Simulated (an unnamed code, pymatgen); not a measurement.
# Powder indexing, worked

Radiation: Cu Kα1 X-rays, λ = 1.54056 Å. One phase. Its formula is Mg3As.

The pattern is calculated, not measured: kinematic powder X-ray diffraction, neutral independent atoms without anomalous dispersion, Lorentz-polarisation factor of an unpolarised beam without monochromator (pymatgen; no thermal factor). Listed are lines of intensity 2 or more between 10° and 65°.

```tsv
2θ (°)	I
20.572	34.7
29.254	29.1
36.032	100.0
41.848	48.9
47.066	15.7
51.875	11.7
60.670	31.5
64.781	7.5
```

**Task.** Index the lines, give the cell and say what the absences tell of the space group.

Take 1/d² = (2 sin θ/λ)² for each line. The values are whole multiples N of one number, 0.053739 Å⁻², so the metric is cubic with N = h² + k² + l².

| 2θ (°) | 1/d² (Å⁻²) | N | hkl | a = d√N (Å) |
| --- | --- | --- | --- | --- |
| 20.572 | 0.05374 | 1 | 100 | 4.3138 |
| 29.254 | 0.10748 | 2 | 110 | 4.3138 |
| 36.032 | 0.16122 | 3 | 111 | 4.3137 |
| 41.848 | 0.21496 | 4 | 200 | 4.3137 |
| 47.066 | 0.26869 | 5 | 210 | 4.3138 |
| 51.875 | 0.32243 | 6 | 211 | 4.3137 |
| 60.670 | 0.42991 | 8 | 220 | 4.3138 |
| 64.781 | 0.48364 | 9 | 221, 300 | 4.3138 |

Cell: a = 4.3138 Å; volume 80.3 Å³.

In the true structure no condition holds for general hkl: the lattice is primitive. The space group sets no further condition on zones or rows. Absences alone leave P23, Pm-3, P432, P-43m and Pm-3m; intensities must choose among them.

In the model, 1 formula unit of Mg3As fills the cell, 20.1 Å³ a site, density 3.06 g/cm³.

The pattern was computed from this structure, Mg3As, Pm-3m (no. 221):

```
site  atom  x    y    z
  1a    As  0    0    0
  3c    Mg  0  1/2  1/2
```

A made-up structure: cell and coordinates come from a r2SCAN relaxation of a made-up starting structure.

Measured cost of the runs behind these results (Mg3As), all on 4 threads of Intel Xeon Platinum 8488C (Sapphire Rapids), shared host:

| program | run | level | atoms | k-mesh | cutoff | wall time |
| --- | --- | --- | --- | --- | --- | --- |
| pymatgen | X-ray powder pattern | – | – | – | – | 1.6 s |
| unnamed code | cell relaxation | r2SCAN | 4 | 6×6×6 | 500 eV | 5.9 s |

[Logs are printed without paths, hosts, clocks, repeated set-up lines and the standing remarks that a program may print on its own settings, such as how far it seeks lower states.]

[A formula made up here can match a known compound.]
